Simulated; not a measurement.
# Nb2CCl2 MXene monolayer in a perpendicular field, part 2 of 2

Aim: how the Nb2CCl2 MXene monolayer screens a field along its normal, and what the field does to its bands. A positive field points along +c.

Plane-wave DFT, PBE-D3(BJ), built-in PAW.

So far. Step 2 (Relaxation): The lattice constant a goes from 3.151 to 3.292 Å.

## (3) Atoms held, field 0

A sawtooth potential applies the field, turning back in the middle of the vacuum. With the dipole correction the typed value is the field outside the slab. The induced dipole is small, so the SCF threshold is tight.

The cell differs from the one that the last finished run ended in (c 42.805 → 23.760 Å).

input.yaml

```yaml
crystal:
  lattice:
    - [3.2924422959, 0.0, 0.0]
    - [-1.6462211479, 2.8513386687, 0.0]
    - [0.0, 0.0, 23.7604522183]
  atoms:
    - { symbol: Cl, position: [0.3333333333, 0.6666666667, 0.3787806695] }
    - { symbol: Nb, position: [0.6666666667, 0.3333333333, 0.4544559625] }
    - { symbol: C, position: [0.0, 0.0, 0.5] }
    - { symbol: Nb, position: [0.3333333333, 0.6666666667, 0.5455440375] }
    - { symbol: Cl, position: [0.6666666667, 0.3333333333, 0.6212193305] }
kpoints:
  mp_grid: { grid: [18, 18, 1] }
  band_path:
    path: [[0, 0, 0], [0.5, 0, 0], [0.33333333, 0.33333333, 0], [0, 0, 0]]
    npoints: 16
hamiltonian:
  xc: pbe
  dispersion: d3bj
scf:
  occupations: { method: fermi_dirac, width: 0.02585 }
  convergence: { dr2_threshold: 1.0e-10 }
efield:
  axis: 3
  dipole_correction: true
  ramp_position: 0.97
  ramp_width: 0.06
  amplitude: 0
output:
  dos: { projected: true, e_range: [-6, 5] }
  write_potential: true
  write_density: true
  volumetric_format: npy
  elf: true
```

Command:

```sh
$ dft run input.yaml --threads 2 --pin off --max-ram 3072MiB --backend cpu --events-out ev --progress --plain --runs-dir out
```

Numbers of over 12 decimals in the logs are rounded to 6 here.

What it wrote:

```text
[...]
Crystal: 5 atoms, lattice volume = 223.060 Å³
Basis set: ecut = 420 eV, 4435 PW (Γ)
Bands: 27, of which v1, the nominal top of the filled ones, is band 22 counted from 1 (21 counted from 0)
Symmetry: 6 space group operations
k-points: 37 of 324 (time reversal used)
[...]
SCF iter   1: F=—  HF=-11521.274941 eV  |F-HF|=—  |Δ(HF+E_count)|=         —  Δρ=4.70e-3  dr2=3.10e-1  ethr=1.77e-3  p=0.000 e·Å  D=1.96e-14 V/Å  ΔV_dip=-0.00 eV  dr2_dipole=5.98e-8  V_vac-E_F(+/−)=5.35/5.35 eV  ⟨swp⟩=10.1  Hψ=5943  notcnv=0
efield: sawtooth ramp at fractional position 0.9700 (set: `efield.ramp_position`, or a place that a band, a saddle search or an elastic batch's reference lends), width 0.0600; the density the first Hamiltonian is built on has a dipole p = 0.000 e·Å; the dipole correction subtracts the counter field D = 1.96e-14 V/Å, which shifts the + side's vacuum level by -0.00 eV against the − side's; the planar-averaged density in the ramp window peaks in size at 1.2e-5 e/Å³
[...]
SCF iter   2: F=—  HF=-11521.260741 eV  |F-HF|=—  |Δ(HF+E_count)|=   1.42e-2  Δρ=4.21e-3  dr2=1.87e-1  ethr=7.04e-4  p=-0.000 e·Å  D=-5.26e-5 V/Å  ΔV_dip=0.00 eV  dr2_dipole=4.74e-7  V_vac-E_F(+/−)=3.62/3.62 eV  ⟨swp⟩=3.0  Hψ=1981  notcnv=0  defer=15
[...]
SCF iter  10: F=-11521.225285 eV  HF=-11521.225285 eV  |F-HF|=9.09e-12  |Δ(HF+E_count)|=  5.46e-11  Δρ=6.84e-8  dr2=1.22e-11  ethr=1.00e-12  p=-0.000 e·Å  D=-1.32e-8 V/Å  ΔV_dip=0.00 eV  dr2_dipole=3.78e-13  V_vac-E_F(+/−)=4.11/4.11 eV  ⟨swp⟩=6.6  Hψ=3017  notcnv=0
SCF 1 converged in 10 iterations: F = -11521.225285 eV  dr2 = 1.22e-11
[...]
NSCF: frozen V_eff on 49 k-points
efield: sawtooth ramp at fractional position 0.9700 (kept from the solve that this one continues, or follows in the run), width 0.0600; the density the first Hamiltonian is built on has a dipole p = -0.000 e·Å; the dipole correction subtracts the counter field D = -1.32e-8 V/Å, which shifts the + side's vacuum level by +0.00 eV against the − side's; the planar-averaged density in the ramp window peaks in size at 1.2e-7 e/Å³
WARN: The output density's exchange-correlation potential varies sharply where the density is thin. Do not read a vacuum level from v_tot or v_xc, or from such a field of the output density. On a cell that repeats whose density bears no net charge and no dipole along the vacuum's axis use v_es (v_loc + v_h of the components); under efield.dipole_correction with no amplitude use v_es + v_field, which holds any externa [...]
SCF converged after 10 iterations
Free energy (F): -11521.225285 eV
[...]
Internal energy: -11521.222750 eV  (E = F + TS)
E sigma→0 (E₀):  -11521.224017 eV
Entropy (-TS):   -0.002536 eV (-0.507 meV/atom)
Fermi energy:    2.090442 eV
Dipole field:    D = 0.000001 V/Å  (p = 0.000001 e·Å, saw-weighted, corrected)
Work function:   Φ+ = 4.1116 eV   Φ− = 4.1116 eV
Levels:          The Fermi level and band energies are counted from a zero that moves with the ramp; work functions are not
[...]
--- Band table (eV; the first three rows and the last of 37) ---
  k-point 0: bands = [... 18 lower, -1.1103, -1.1103, 0.3993, 0.3993, 1.6308, 3.0349, 3.0349, 3.5671, ... 1 higher]
  k-point 1: bands = [... 18 lower, -1.3209, -1.1874, 0.3674, 0.4845, 1.6437, 2.9211, 3.0446, 3.5521, ... 1 higher]
  k-point 2: bands = [... 18 lower, -1.8322, -1.3644, 0.2175, 0.7035, 1.6842, 2.7457, 3.0758, 3.5528, ... 1 higher]
  k-point 36: bands = [... 18 lower, -2.7367, -2.0077, 1.2084, 1.5412, 1.5412, 3.7448, 3.9205, 3.9205, ... 1 higher]
```

Elapsed: 18 s, on 2 threads of Arm Neoverse V2, shared host; peak memory 0.55 GiB.

Numbers from this step:

| Item | Value |
| --- | --- |
| energy at zero smearing | -11521.2240 eV |
| work function, upper face | 4.112 eV |
| dipole along the normal | 9.50e-7 e·Å |

Running mean over a fixed 2.5 Å (it still follows the layers) of the planar mean; the ramp of the sawtooth is left out. The electron's electrostatic potential energy less the Fermi level by z:

z (Å), electron's electrostatic potential energy less the Fermi level (eV) and a bar from the least value:
```
      3.0        4.1 ##############################
      3.5        4.1 ##############################
      4.0        4.1 ##############################
      4.5        4.1 ##############################
      5.0        4.1 ##############################
      5.5        4.1 ##############################
      6.0        4.1 ##############################
      6.5        4.0 ##############################
      7.0        3.7 #############################
      7.5        2.0 ###########################
      8.0       -0.5 #######################
      8.5       -2.6 ###################
      9.0       -4.7 ################
      9.5       -8.3 ##########
     10.0      -11.0 ######
     10.5      -11.7 #####
     11.0      -12.6 ###
     11.5      -14.2 #
     12.0      -14.7 
     12.5      -13.5 ##
     13.0      -12.0 ####
     13.5      -11.4 #####
     14.0      -10.1 #######
     14.5       -6.5 #############
     15.0       -3.5 ##################
     15.5       -1.7 #####################
     16.0        0.7 #########################
     16.5        3.0 ############################
     17.0        3.9 ##############################
     17.5        4.1 ##############################
     18.0        4.1 ##############################
     18.5        4.1 ##############################
     19.0        4.1 ##############################
     19.5        4.1 ##############################
     20.0        4.1 ##############################
     20.5        4.1 ##############################
```

The density of states has structure finer than the step of the table below, so its rows give means over 0.2 eV, whole bins alone (the curve runs from -6 to 1.17 eV). Peaks (eV: height): -5.89: 7.55, -5.26: 7.21, -4.87: 9.01, -4.59: 12.8, -4.40: 11.0, -4.10: 12.4, 0.95: 8.13.

The density of states by energy, zero at the Fermi level; means over each step:

| energy (eV) | density of states (states/eV a cell) |
| --- | --- |
| -5.8 | 4.85 |
| -5.6 | 3.03 |
| -5.4 | 3.89 |
| -5.2 | 5.51 |
| -5.0 | 3.73 |
| -4.8 | 6.91 |
| -4.6 | 9.68 |
| -4.4 | 7.18 |
| -4.2 | 5.63 |
| -4.0 | 4.04 |
| -3.8 | 1.68 |
| -3.6 | 0.665 |
| -3.4 | 0.891 |
| -3.2 | 0.843 |
| -3.0 | 0.827 |
| -2.8 | 0.953 |
| -2.6 | 1.08 |
| -2.4 | 1.28 |
| -2.2 | 1.75 |
| -2.0 | 1.17 |
| -1.8 | 1.02 |
| -1.6 | 0.600 |
| -1.4 | 1.04 |
| -1.2 | 1.80 |
| -1.0 | 1.22 |
| -0.8 | 1.05 |
| -0.6 | 1.13 |
| -0.4 | 1.65 |
| -0.2 | 1.53 |
| 0.0 | 1.33 |
| 0.2 | 1.30 |
| 0.4 | 1.22 |
| 0.6 | 2.82 |
| 0.8 | 3.00 |
| 1.0 | 5.03 |

Projected DOS per atom over height of the atomic layer and energy from the Fermi level. Layers: Cl Nb C Nb Cl from below.

Ten even steps from '0' (0.03 states/eV) to '9' (2.31 states/eV), each cell a mean:
```
18081
05050
02020
02020
02020
01010
02020
02020
01010
01010
02020
01010
01010
01010
00000
20202
43834
85958
52425
63336
41114
82128
```
Columns: height of the atomic layer (Å) from 9 to 14.8 (not evenly spaced); rows upwards: energy from the Fermi level (eV) from -5.96 to 1.15.

Electronic bands along the path, in eV, zero at the Fermi level:

| point | band 19 | band 20 | band 21 | band 22 | band 23 | band 24 | band 25 | band 26 |
| --- | --- | --- | --- | --- | --- | --- | --- | --- |
| Γ | -3.20 | -3.20 | -1.69 | -1.69 | -0.46 | 0.94 | 0.94 | 1.48 |
| halfway | -4.38 | -3.82 | -2.69 | -0.52 | -0.19 | 0.72 | 1.23 | 1.68 |
| M | -4.04 | -3.72 | -3.55 | 1.04 | 1.29 | 1.76 | 1.80 | 2.15 |
| halfway | -4.69 | -4.05 | -2.38 | 0.14 | 0.69 | 1.49 | 2.07 | 2.19 |
| K | -4.83 | -4.10 | -0.88 | -0.55 | -0.55 | 1.65 | 1.83 | 1.83 |
| halfway | -4.54 | -4.38 | -2.15 | -1.35 | 0.60 | 0.99 | 1.12 | 2.07 |
| Γ | -3.20 | -3.20 | -1.69 | -1.69 | -0.46 | 0.94 | 0.94 | 1.48 |

Valence density in the ca plane at fractional y = 0.333, with atoms of Nb and Cl within 0.2 Å of it. It is the smooth field of the valence electrons, not physical close to the nuclei.

Ten steps, logarithmic in the rise over the least value, from '0' (0.0 e/Å³) to '9' (4.9 e/Å³), each cell a mean:
```
00000000000001233345776544433456653200000000
00000000000000122357998643333577775310000000
00000000000000112358999743333576576310000000
00000000000000112358999643333577675310000000
00000000000001223346887544333467764210000000
00000000000001344434555444444345543100000000
00000000000012355443344555554333321000000000
00000000000012455543334555564322211000000000
00000000000002344433444555554334432100000000
```
Columns run along c (16.0 Å, from fractional 0.14 to 0.81 of the cell), rows up along a (3.3 Å). Atoms in or near the plane, at fractional coordinates: Nb at (0.45, 0.67), Cl at (0.62, 0.67).

Electrostatic potential energy in the ca plane at fractional y = 0.333, with atoms of Nb and Cl within 0.2 Å of it. With pseudopotentials it is smooth inside the atoms' cores, unlike the true potential.

Ten even steps from '0' (-52 eV) to '9' (6 eV), each cell a mean:
```
99999999999999999986435788888886689999999999
99999999999999999872001589999851148999999999
99999999999999999861000489999720017999999999
99999999999999999861000489999830027999999999
99999999999999999974113789888864368999999999
99999999999999999987667888878888899999999999
99999999999999988899888887667899999999999999
99999999999999988899999887667899999999999999
99999999999999998888888888777899999999999999
```
Columns run along c (16.0 Å, from fractional 0.14 to 0.81 of the cell; values clipped at the 3rd and 97th percentile), rows up along a (3.3 Å). Atoms in or near the plane, at fractional coordinates: Nb at (0.45, 0.67), Cl at (0.62, 0.67).

ELF in the ca plane at fractional y = 0.333, with atoms of Nb and Cl within 0.2 Å of it. It is the smooth field of the valence electrons, not physical close to the nuclei.

Ten even steps from '0' (0.00) to '9' (0.88), each cell a mean:
```
00000000000002355313563243211489998631000000
00000000000000011127877323213798899852000000
00000000000000000148538522214885599852000000
00000000000000001137758423213787699852000000
00000000000001233215775233212699999741000000
00000000000013577521332443221268886410000000
00000000000136888742124653232123321000000000
00000000000136899852235753242111100000000000
00000000000025788731123553221146653200000000
```
Columns run along c (16.0 Å, from fractional 0.14 to 0.81 of the cell), rows up along a (3.3 Å). Atoms in or near the plane, at fractional coordinates: Nb at (0.45, 0.67), Cl at (0.62, 0.67).

The work function of the upper face is 4.11 eV.

## (4) Single point, field 0.1 V/Å

Edit input.yaml of step 3 so:

```diff
@@ -27,5 +27,4 @@
   ramp_width: 0.06
-  amplitude: 0
+  amplitude: 0.1
 output:
-  dos: { projected: true, e_range: [-6, 5] }
   write_potential: true
@@ -33,2 +32 @@
   volumetric_format: npy
-  elf: true
```

What it wrote:

```text
[...]
Crystal: 5 atoms, lattice volume = 223.060 Å³
Basis set: ecut = 420 eV, 4435 PW (Γ)
Bands: 27, of which v1, the nominal top of the filled ones, is band 22 counted from 1 (21 counted from 0)
Symmetry: 6 space group operations
k-points: 37 of 324 (time reversal used)
[...]
k-point 0: bands = [... 18 lower, -1.1104, -1.1104, 0.3989, 0.3989, 1.6304, 3.0346, 3.0346, 3.5668, ... 1 higher]
  k-point 1: bands = [... 18 lower, -1.3210, -1.1875, 0.3670, 0.4842, 1.6433, 2.9207, 3.0442, 3.5517, ... 1 higher]
  k-point 2: bands = [... 18 lower, -1.8322, -1.3644, 0.2171, 0.7032, 1.6838, 2.7453, 3.0754, 3.5524, ... 1 higher]
  k-point 36: bands = [... 18 lower, -2.7336, -2.0081, 1.2080, 1.5382, 1.5434, 3.7444, 3.9193, 3.9210, ... 1 higher]
[key lines of the parts left out:]
SCF converged after 11 iterations
Free energy (F): -11521.227168 eV
Fermi energy:    2.090045 eV
Dipole field:    D = 0.030551 V/Å  (p = 0.037660 e·Å, saw-weighted, corrected)
```

Elapsed: 19 s, on 2 threads; peak memory 0.54 GiB.

The dipole is 0.0377 e·Å.

## (5) Single point, field -0.1 V/Å

Edit input.yaml of step 4 so:

```diff
@@ -27,3 +27,3 @@
   ramp_width: 0.06
-  amplitude: 0.1
+  amplitude: -0.1
 output:
```

What it wrote:

```text
[...]
Crystal: 5 atoms, lattice volume = 223.060 Å³
Basis set: ecut = 420 eV, 4435 PW (Γ)
Bands: 27, of which v1, the nominal top of the filled ones, is band 22 counted from 1 (21 counted from 0)
Symmetry: 6 space group operations
k-points: 37 of 324 (time reversal used)
[...]
k-point 0: bands = [... 18 lower, -1.1104, -1.1104, 0.3989, 0.3989, 1.6304, 3.0346, 3.0346, 3.5668, ... 1 higher]
  k-point 1: bands = [... 18 lower, -1.3210, -1.1875, 0.3670, 0.4842, 1.6433, 2.9207, 3.0442, 3.5517, ... 1 higher]
  k-point 2: bands = [... 18 lower, -1.8322, -1.3644, 0.2171, 0.7032, 1.6838, 2.7453, 3.0754, 3.5524, ... 1 higher]
  k-point 36: bands = [... 18 lower, -2.7336, -2.0081, 1.2080, 1.5382, 1.5434, 3.7444, 3.9193, 3.9210, ... 1 higher]
[key lines of the parts left out:]
SCF converged after 12 iterations
Free energy (F): -11521.227168 eV
Fermi energy:    2.090046 eV
Dipole field:    D = -0.030545 V/Å  (p = -0.037654 e·Å, saw-weighted, corrected)
```

Wall time 21 s (2 threads); peak memory 0.54 GiB.

The dipole is -0.0377 e·Å.

## (6) Response, atoms held

This step: plane-wave DFT, PBE-D3(BJ), built-in PAW; response to a field along the normal, atoms held.

The dipoles give the slope, and the difference of two potentials shows where the field is screened.

Numbers from this step:

```yaml
equivalent_conductor_thickness_p_eps_0ae: 7.258 Å
distance_between_the_outer_atoms: 5.760 Å
```

The dipole of the cell by applied field:

| applied field (V/Å) | dipole of the cell (e·Å) |
| --- | --- |
| -0.1000 | -0.0377 |
| 0.0000 | 9.5e-7 |
| 0.1000 | 0.0377 |

Local field over the applied field, running mean. From the potentials at -0.1 and 0.1 V/Å; running mean over 2.5 Å. The local field over applied field by z:

| z (Å) | local field over applied field |
| --- | --- |
| 4.5 | 0.999 |
| 5.0 | 0.998 |
| 5.5 | 0.994 |
| 6.0 | 0.981 |
| 6.5 | 0.945 |
| 7.0 | 0.861 |
| 7.5 | 0.716 |
| 8.0 | 0.542 |
| 8.5 | 0.370 |
| 9.0 | 0.232 |
| 9.5 | 0.140 |
| 10.0 | 0.0920 |
| 10.5 | 0.0666 |
| 11.0 | 0.0449 |
| 11.5 | 0.0185 |
| 12.0 | 0.00918 |
| 12.5 | 0.0312 |
| 13.0 | 0.0556 |
| 13.5 | 0.0774 |
| 14.0 | 0.111 |
| 14.5 | 0.179 |
| 15.0 | 0.292 |
| 15.5 | 0.450 |
| 16.0 | 0.628 |
| 16.5 | 0.792 |
| 17.0 | 0.909 |
| 17.5 | 0.967 |
| 18.0 | 0.989 |
| 18.5 | 0.996 |
| 19.0 | 0.999 |
| 19.5 | 1.000 |

Electrons, planar mean, per unit field. Induced electron density against z:

| z (Å) | induced electron density (e/Å³ per V/Å) |
| --- | --- |
| 4.01 | 9.8e-7 |
| 4.46 | 2.6e-6 |
| 4.90 | 6.8e-6 |
| 5.35 | 1.8e-5 |
| 5.64 | 3.6e-5 |
| 6.09 | 9.9e-5 |
| 6.53 | 2.6e-4 |
| 6.98 | 6.8e-4 |
| 7.43 | 0.00164 |
| 7.87 | 0.00322 |
| 8.32 | 0.00355 |
| 8.76 | 0.00171 |
| 9.06 | 8.7e-4 |
| 9.50 | -3.5e-4 |
| 9.95 | -8.4e-4 |
| 10.40 | 7.3e-4 |
| 10.84 | 0.00106 |
| 11.29 | 4.6e-4 |
| 11.73 | 2.7e-4 |
| 12.03 | -2.7e-4 |
| 12.47 | -4.5e-4 |
| 12.92 | -0.00106 |
| 13.37 | -7.3e-4 |
| 13.81 | 8.4e-4 |
| 14.26 | 3.5e-4 |
| 14.70 | -8.7e-4 |
| 15.00 | -0.00171 |
| 15.44 | -0.00355 |
| 15.89 | -0.00322 |
| 16.34 | -0.00164 |
| 16.78 | -6.8e-4 |
| 17.23 | -2.6e-4 |
| 17.67 | -9.9e-5 |
| 18.12 | -3.6e-5 |
| 18.41 | -1.9e-5 |
| 18.86 | -6.8e-6 |
| 19.31 | -2.6e-6 |
| 19.75 | -9.6e-7 |

By hand: between -0.1 and 0.1 V/Å the dipole changes by 0.07531 e·Å, a slope of 0.3766 e·Å²/V. A perfect conductor of thickness t has p = ε₀AEt, so t = 180.95 × 0.3766 / 9.388 = 7.26 Å (e/ε₀ = 180.95 V·Å, A in Å²).

The induced dipole is that of a conductor 7.26 Å thick.

## (7) Results

| Item | Value |
| --- | --- |
| gap without field | none |
| work function, upper face | 4.11 eV |
| equivalent conductor thickness, atoms held | 7.26 Å |

The induced dipole equals that of a perfect conductor 7.26 Å thick, while the outer atoms lie 5.76 Å apart. There is no gap over 0.03 eV, with or without the field. The main runs have no spin polarisation; a magnetic state could lie lower and would change these results. Spin-orbit coupling is left out. The MXene's terminations sit over the metal atoms of its far layer; the site over carbon or nitrogen, which some compounds prefer, was not run.

[Logs are printed without paths, hosts, clocks, repeated set-up lines and the standing remarks that a program may print on its own settings, such as how far it seeks lower states.]

[Hosts, paths, dates, database ids (printed as entryN), source tags and the programs' standing remarks are cut or masked in the printed files.]

[Maps of the electrostatic potential energy from the program leave out the sawtooth potential of an applied field or a dipole correction, so their vacuum need not be flat; planar profiles and work functions include it.]

[The density of states shown here was stored with 400 of the rows of the run's finer table, so its peaks can read low, often by over a quarter, or be missed, and its means over a window can be off by a tenth or more.]
